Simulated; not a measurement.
# What other settings do to the phonons of WSeS monolayer, Janus, part 2 of 2

Which inputs matter for the phonons of WSeS monolayer, Janus, and which break the run?

DFT PBEsol, scalar-relativistic, plane waves, PAW.

So far, highest frequency on the path or at a solved wavevector (cm⁻¹): step 3 (response at finite wavevector) 419.

## 4. Test: a larger cell

The change under test: a larger cell. A larger cell should soften most modes. Against the base run the input also has a 2×2×1 q mesh, its own field response in place of the typed tensors and a cap on SCF iterations.

input.yaml reads:

```yaml
crystal:
  lattice:
    - [3.3993827473, 0.0, 0.0]
    - [-1.6996913736, 2.9439518164, 0.0]
    - [0.0, 0.0, 32.224]
  atoms:
    - { symbol: W, position: [0.3333333333, 0.6666666667, 0.3297467005] }
    - { symbol: S, position: [0.6666666667, 0.3333333333, 0.3801864976] }
    - { symbol: Se, position: [0.6666666667, 0.3333333333, 0.2736194334] }
  periodic: [true, true, false]
kpoints:
  mp_grid: { grid: [12, 12, 1] }
hamiltonian:
  xc: pbesol
scf:
  occupations: { method: fixed }
  max_iter: 70
output:
  eigenvalues: true
phonons:
  method: dfpt
  dielectric: true
  qmesh: [2, 2, 1]
  temperatures: { t_max: 1000, t_step: 50 }
  qpath:
    path:
      - [0.0, 0.0, 0.0]
      - [0.5, 0.0, 0.0]
      - [0.33333333, 0.33333333, 0.0]
      - [0.0, 0.0, 0.0]
    npoints: 10
  isolated: true
```

Run with:

```
$ dft run input.yaml --threads 8 --pin off --max-ram 14336MiB --backend cpu --events-out ev --progress --plain --runs-dir out
```

Numbers of over 12 decimals in the logs are rounded to 6 here.

Log:

```text
[...]
Crystal: 3 atoms, lattice volume = 322.486 Å³
Basis set: ecut = 420 eV, 6311 PW (Γ), exchange–correlation on 48×48×432 points (8 copies of the dense FFT grid, shifted against one another)
Bands: 22, of which v1, the nominal top of the filled ones, is band 18 counted from 1 (17 counted from 0)
Symmetry: 6 space group operations
k-points: 43 of 144 (irreducible under 2 space group operations, time reversal used)
[...]
SCF iter   1: F=—  HF=-16567.142894 eV  |F-HF|=—  |Δ(HF+E_count)|=         —  Δρ=3.23e-3  dr2=1.26e-1  ethr=1.77e-3  ⟨swp⟩=7.5  Hψ=5002  notcnv=0  defer=80
[...]
SCF iter  12: F=-16567.138689 eV  HF=-16567.138689 eV  |F-HF|=6.55e-11  |Δ(HF+E_count)|=  3.42e-10  Δρ=8.82e-8  dr2=5.04e-11  ethr=1.00e-12  ⟨swp⟩=18.3  Hψ=8308  notcnv=0
SCF 1 converged in 12 iterations: F = -16567.138689 eV  dr2 = 5.04e-11
[...]
Bands: 19, of which v1, the nominal top of the filled ones, is band 18 counted from 1 (17 counted from 0)
k-points: 56
[...]
Eigensolver: Dense (56 Hₖ)
SCF iter   1: F=—  HF=-16567.129000 eV  |F-HF|=—  |Δ(HF+E_count)|=         —  Δρ=7.07e-5  dr2=4.09e-6  ethr=1.00e-1
[...]
SCF iter   5: F=-16567.129004 eV  HF=-16567.129004 eV  |F-HF|=5.18e-9  |Δ(HF+E_count)|=   3.63e-9  Δρ=1.26e-6  dr2=1.18e-8  ethr=3.76e-10
SCF 1 converged in 5 iterations: F = -16567.129004 eV  dr2 = 1.18e-8
[...]
SCF converged after 12 iterations
Free energy (F): -16567.138689 eV
[...]
Internal energy: -16567.138689 eV  (E = F + TS)
E sigma→0 (E₀):  -16567.138689 eV
Fermi energy:    -5.464002 eV
[...]
--- Band table (eV; the first three rows and the last of 43) ---
  k-point 0: bands = [... 14 lower, -7.5165, -6.5977, -6.5977, -5.5638, -3.0644, -3.0644, -2.9594, -2.9594]
  k-point 1: bands = [... 14 lower, -7.6059, -6.7185, -6.6630, -5.6124, -3.2933, -3.1609, -3.0998, -2.8644]
  k-point 2: bands = [... 14 lower, -7.6060, -6.9290, -6.8687, -5.8218, -3.6868, -3.2882, -3.1979, -2.5374]
  k-point 42: bands = [... 14 lower, -8.5511, -8.2934, -7.3531, -5.8964, -3.6449, -3.0429, -2.7000, -1.6142]
[...]
ASR residual: 2.246e-4 → 0.000e0 eV/Å²; symmetrization residual: 1.201e-5 eV/Å²
  ASR residual per site (eV/Å²): 2.25e-4 1.05e-4 5.82e-5
  Γ frequencies (cm⁻¹): 0.00 0.00 0.00 155.38 155.38 214.81 250.05 250.05 328.36
  ε∞ (high-frequency dielectric tensor):
        3.965736    -0.000000    -0.000000
       -0.000000     3.965736    -0.000000
       -0.000000    -0.000000     1.169256
[...]
7.605049    -0.000000    -0.000000
       -0.000000     7.605049    -0.000000
       -0.000000    -0.000000     0.434025
[...]
Born effective charges Z* (e; rows j = field, columns β = displacement):
    site 0:
        -0.51854   -0.00000    0.00000
         0.00000   -0.51854    0.00000
         0.00000    0.00000   -0.01311
    site 1:
         0.01266    0.00000   -0.00000
        -0.00000    0.01266   -0.00000
        -0.00000   -0.00000    0.00203
    site 2:
         0.50588   -0.00000    0.00000
         0.00000    0.50588   -0.00000
        -0.00000   -0.00000    0.01108
  Z* charge neutrality: 9.705e-4 e pre-enforcement
[...]
optical modes at Γ without the LO–TO term, one row a degenerate level:
      ω (cm⁻¹)  modes    IR ((D/Å)²/amu)
        155.38      2             0.1784
        214.81      1             0.0000
        250.05      2             0.0388
        328.36      1             0.0000
--- Phonons (arbitrary-q DFPT): 2 irreducible q on the 2×2×1 mesh ---
[...]
interpolated dispersion: 31 rows × 9 modes
[...]
```

The job ended after 2.1 min (8 threads of Arm Neoverse V1, shared host; peak memory 1.8 GiB).

The run finished. A setting was moved off its sound value on purpose, so it serves as a test and not as the result.

The fault put into the input: a cell 6 % too long on each side.

## 5. Test: coarser exchange-correlation grid

The change under test: coarser exchange-correlation grid. A coarse grid for exchange and correlation breaks translation symmetry slightly, which shows in the acoustic modes. Against the base run the input also has a 2×2×1 q mesh and its own field response in place of the typed tensors.

input.yaml: that of step 4 with these lines changed.

```diff
@@ -2,5 +2,5 @@
   lattice:
-    - [3.3993827473, 0.0, 0.0]
-    - [-1.6996913736, 2.9439518164, 0.0]
-    - [0.0, 0.0, 32.224]
+    - [3.2069648559, 0.0, 0.0]
+    - [-1.6034824279, 2.7773130343, 0.0]
+    - [0.0, 0.0, 30.4]
   atoms:
@@ -16,3 +16,2 @@
   occupations: { method: fixed }
-  max_iter: 70
 output:
@@ -32 +31,3 @@
   isolated: true
+basis:
+  xc_grid: 1
```

Log:

```text
[...]
Crystal: 3 atoms, lattice volume = 270.765 Å³
Basis set: ecut = 420 eV, 5357 PW (Γ)
Bands: 22, of which v1, the nominal top of the filled ones, is band 18 counted from 1 (17 counted from 0)
Symmetry: 6 space group operations
k-points: 74 of 144 (irreducible under 1 space group operation, time reversal used)
[...]
SCF iter   1: F=—  HF=-16567.878423 eV  |F-HF|=—  |Δ(HF+E_count)|=         —  Δρ=3.86e-3  dr2=2.21e-1  ethr=1.77e-3  ⟨swp⟩=7.5  Hψ=9139  notcnv=0  defer=138
[...]
SCF iter  11: F=-16567.862692 eV  HF=-16567.862692 eV  |F-HF|=4.73e-11  |Δ(HF+E_count)|=  2.40e-10  Δρ=6.65e-8  dr2=1.92e-11  ethr=1.00e-12  ⟨swp⟩=22.2  Hψ=17645  notcnv=0
SCF 1 converged in 11 iterations: F = -16567.862692 eV  dr2 = 1.92e-11
[...]
Bands: 19, of which v1, the nominal top of the filled ones, is band 18 counted from 1 (17 counted from 0)
k-points: 56
[...]
Eigensolver: Dense (56 Hₖ)
SCF iter   1: F=—  HF=-16567.853307 eV  |F-HF|=—  |Δ(HF+E_count)|=         —  Δρ=9.21e-5  dr2=5.10e-6  ethr=1.00e-1
[...]
SCF iter   5: F=-16567.853310 eV  HF=-16567.853310 eV  |F-HF|=7.89e-9  |Δ(HF+E_count)|=   8.73e-9  Δρ=1.39e-6  dr2=1.04e-8  ethr=4.20e-10
SCF 1 converged in 5 iterations: F = -16567.853310 eV  dr2 = 1.04e-8
[...]
SCF converged after 11 iterations
Free energy (F): -16567.862692 eV
[...]
Internal energy: -16567.862692 eV  (E = F + TS)
E sigma→0 (E₀):  -16567.862692 eV
Fermi energy:    -5.462480 eV
[...]
--- Band table (eV; the first three rows and the last of 74) ---
  k-point 0: bands = [... 14 lower, -7.7592, -6.6845, -6.6845, -5.6004, -2.4203, -2.4203, -2.1487, -2.1487]
  k-point 1: bands = [... 14 lower, -7.9163, -6.8435, -6.7032, -5.6342, -2.6200, -2.5379, -2.3498, -2.1473]
  k-point 2: bands = [... 14 lower, -7.9040, -7.1193, -6.8643, -5.8524, -3.2178, -2.6073, -2.6035, -1.7216]
  k-point 73: bands = [... 14 lower, -8.6904, -7.6300, -6.3931, -6.3895, -2.6685, -2.3808, -1.5467, -0.7402]
[...]
ASR residual: 1.592e-2 → 0.000e0 eV/Å²; symmetrization residual: 1.448e-3 eV/Å²
  ASR residual per site (eV/Å²): 1.67e-3 1.59e-2 1.35e-3
  Γ frequencies (cm⁻¹): 0.00 0.00 0.00 202.57 202.57 280.62 331.02 331.02 418.85
  ε∞ (high-frequency dielectric tensor):
        3.771485     0.000000     0.000000
        0.000000     3.771485     0.000000
        0.000000     0.000000     1.175656
[...]
6.704651     0.000000     0.000000
        0.000000     6.704651     0.000000
        0.000000     0.000000     0.424939
[...]
Born effective charges Z* (e; rows j = field, columns β = displacement):
    site 0:
        -0.99261   -0.00000   -0.00000
        -0.00000   -0.99261   -0.00000
        -0.00000   -0.00000   -0.07088
    site 1:
         0.23574    0.00000   -0.00000
         0.00000    0.23574   -0.00000
         0.00000   -0.00000    0.02878
    site 2:
         0.75687    0.00000    0.00000
         0.00000    0.75687    0.00000
         0.00000    0.00000    0.04210
  Z* charge neutrality: 8.665e-4 e pre-enforcement
[...]
optical modes at Γ without the LO–TO term, one row a degenerate level:
      ω (cm⁻¹)  modes    IR ((D/Å)²/amu)
        202.57      2             0.3425
        280.62      1             0.0006
        331.02      2             0.3195
        418.85      1             0.0011
--- Phonons (arbitrary-q DFPT): 2 irreducible q on the 2×2×1 mesh ---
[...]
interpolated dispersion: 31 rows × 9 modes
[...]
```

Wall time 2.2 min (8 threads); peak memory 2.4 GiB.

This step gave:

| Item | Value |
| --- | --- |
| sum-rule residual before enforcement | 0.01592 eV/Å² |
| miss of the charge sum rule | 8.67e-4 e |
| estimated error of the dielectric tensor | 0.01032 |
| estimated error of the Born charges | 0.01700 e |
| mean frequency | 233 cm⁻¹ |
| largest Born charge (third of the trace) | -0.6854 e |
| lowest mode on the q mesh (acoustic modes at Γ apart) | 111.1 cm⁻¹ |
| edges of the widest gap between branches, on path and mesh | 152.7, 202.6 cm⁻¹ |

Frequencies (cm⁻¹) solved at each irreducible wavevector; negative means imaginary. Frequencies by wavevector, by row:

```csv
q in reciprocal lattice units,star,mode 1,mode 2,mode 3,mode 4,mode 5,mode 6,mode 7,mode 8,mode 9
0 0 0,1,0,0,0,202.6,202.6,280.6,331,331,418.9
0 -0.5 0,3,111.1,129.9,150.6,219.4,236.3,254.8,327.6,356.3,371.7
```

Without the LO-TO term. Patterns of degenerate modes are one choice out of their space. The modes at Γ (shares of kinetic energy by element, %):

```csv
mode,frequency (cm⁻¹),symmetry,W %,S %,Se %
1,0.0,acoustic,62,11,27
2,0.0,acoustic,62,11,27
3,0.0,acoustic,62,11,27
4,202.6,E,16,13,71
5,202.6,E,16,13,71
6,280.6,A1,21,6,73
7,331.0,E,22,76,2
8,331.0,E,22,76,2
9,418.9,A1,17,83,0
```

With coarser exchange-correlation grid the modes at Γ move by less than 0.1 cm⁻¹.

## 6. Test: Fermi-Dirac smearing 0.025 eV

The change under test: Fermi-Dirac smearing 0.025 eV. Smearing changes how the states near the Fermi level or the gap screen a displacement. Against the base run the input also has a 2×2×1 q mesh and no typed dielectric and Born tensors.

input.yaml: that of step 5 with these lines changed.

```diff
@@ -15,3 +15,3 @@
 scf:
-  occupations: { method: fixed }
+  occupations: { method: fermi_dirac, width: 0.025 }
 output:
@@ -20,3 +20,2 @@
   method: dfpt
-  dielectric: true
   qmesh: [2, 2, 1]
@@ -30,4 +29 @@
     npoints: 10
-  isolated: true
-basis:
-  xc_grid: 1
```

Log:

```text
[...]
Crystal: 3 atoms, lattice volume = 270.765 Å³
Basis set: ecut = 420 eV, 5357 PW (Γ), exchange–correlation on 48×48×432 points (8 copies of the dense FFT grid, shifted against one another)
Bands: 22, of which v1, the nominal top of the filled ones, is band 18 counted from 1 (17 counted from 0)
Symmetry: 6 space group operations
k-points: 19 of 144 (time reversal used)
[...]
SCF iter   1: F=—  HF=-16567.877012 eV  |F-HF|=—  |Δ(HF+E_count)|=         —  Δρ=3.84e-3  dr2=2.20e-1  ethr=1.77e-3  ⟨swp⟩=15.0  Hψ=3442  notcnv=0
[...]
SCF iter  12: F=-16567.862706 eV  HF=-16567.862706 eV  |F-HF|=1.82e-11  |Δ(HF+E_count)|=  2.11e-10  Δρ=2.20e-8  dr2=8.55e-12  ethr=1.00e-12  ⟨swp⟩=12.6  Hψ=3007  notcnv=0
SCF 1 converged in 12 iterations: F = -16567.862706 eV  dr2 = 8.55e-12
[...]
SCF converged after 12 iterations
Free energy (F): -16567.862706 eV
[...]
Internal energy: -16567.862706 eV  (E = F + TS)
E sigma→0 (E₀):  -16567.862706 eV
Fermi energy:    -4.566286 eV
[...]
--- Band table (eV; the first three rows and the last of 19) ---
  k-point 0: bands = [... 14 lower, -7.7592, -6.6845, -6.6845, -5.6004, -2.4203, -2.4203, -2.1487, -2.1487]
  k-point 1: bands = [... 14 lower, -7.9164, -6.8435, -6.7032, -5.6342, -2.6201, -2.5380, -2.3498, -2.1473]
  k-point 2: bands = [... 14 lower, -7.9040, -7.1193, -6.8643, -5.8524, -3.2179, -2.6073, -2.6035, -1.7216]
  k-point 18: bands = [... 14 lower, -9.2675, -8.7818, -7.8099, -5.4625, -3.6314, -2.3716, -1.5501, 0.0003]
[...]
ASR residual: 3.580e-5 → 0.000e0 eV/Å²; symmetrization residual: 1.570e-5 eV/Å²
  ASR residual per site (eV/Å²): 2.25e-5 3.58e-5 9.72e-6
  Γ frequencies (cm⁻¹): 0.00 0.00 0.00 202.57 202.57 280.62 331.02 331.02 418.85
--- Phonons (arbitrary-q DFPT): 2 irreducible q on the 2×2×1 mesh ---
[...]
interpolated dispersion: 31 rows × 9 modes
[...]
```

Elapsed: 69 s, on 8 threads; peak memory 1.4 GiB; 8.6 min of CPU time.

Numbers from this step:

```
sum-rule residual before enforcement : 3.58e-5 eV/Å²
mean frequency                       : 232.9 cm⁻¹
```

Frequencies (cm⁻¹) solved at each irreducible wavevector; negative means imaginary. Frequencies by wavevector, by row:

```csv
q in reciprocal lattice units,star,mode 1,mode 2,mode 3,mode 4,mode 5,mode 6,mode 7,mode 8,mode 9
0 0 0,1,0,0,0,202.6,202.6,280.6,331,331,418.9
0 -0.5 0,3,111.1,129.9,150.6,219.4,236.3,254.8,327.6,356.3,371.7
```

Without the LO-TO term. Patterns of degenerate modes are one choice out of their space. Modes at Γ, with each element's share of the kinetic energy:

```csv
mode,frequency (cm⁻¹),symmetry,W %,S %,Se %
1,0.0,acoustic,62,11,27
2,0.0,acoustic,62,11,27
3,0.0,acoustic,62,11,27
4,202.6,E,16,13,71
5,202.6,E,16,13,71
6,280.6,A1,21,6,73
7,331.0,E,22,76,2
8,331.0,E,22,76,2
9,418.9,A1,17,83,0
```

With Fermi-Dirac smearing 0.025 eV the modes at Γ move by less than 0.1 cm⁻¹. The gap is many times the width, so the smearing changes the occupations by next to nothing.

## 7. Summary of results

- highest optical mode at the zone centre (no LO-TO term), base: 419 cm⁻¹
- lowest optical zone-centre mode, base: 203 cm⁻¹
- highest optical mode at the zone centre (no LO-TO term), coarser exchange-correlation grid: 419 cm⁻¹
- lowest optical zone-centre mode, coarser exchange-correlation grid: 203 cm⁻¹
- highest optical mode at the zone centre (no LO-TO term), Fermi-Dirac smearing 0.025 eV: 419 cm⁻¹
- lowest optical zone-centre mode, Fermi-Dirac smearing 0.025 eV: 203 cm⁻¹

**Reading.** Of the tests that ran, the largest move (90.5 cm⁻¹) comes with a larger cell. With a larger cell the modes at Γ move by up to 90.5 cm⁻¹, and the result is not to be trusted. With coarser exchange-correlation grid the modes at Γ move by less than 0.1 cm⁻¹. With Fermi-Dirac smearing 0.025 eV the modes at Γ move by less than 0.1 cm⁻¹. The gap is many times the width, so the smearing changes the occupations by next to nothing. In a sheet or slab the interpolated bending branch near Γ is rough, since the rotational sum rule isn't imposed. Dielectric tensors refer to the cell with its vacuum. The program warns that the interpolation holds no quadrupole term, so branches close to Γ can be off in this crystal. Spin-orbit coupling is left out, which can matter for the heavy elements here. The starting cell was built on a prototype and not taken from a measurement. These are harmonic frequencies at zero temperature: anharmonic shifts, linewidths and thermal expansion are left out.

[Logs are printed without paths, hosts, clocks, repeated set-up lines and the standing remarks that a program may print on its own settings, such as how far it seeks lower states.]

[Hosts, paths, dates, database ids (printed as entryN), source tags and the programs' standing remarks are cut or masked in the printed files.]
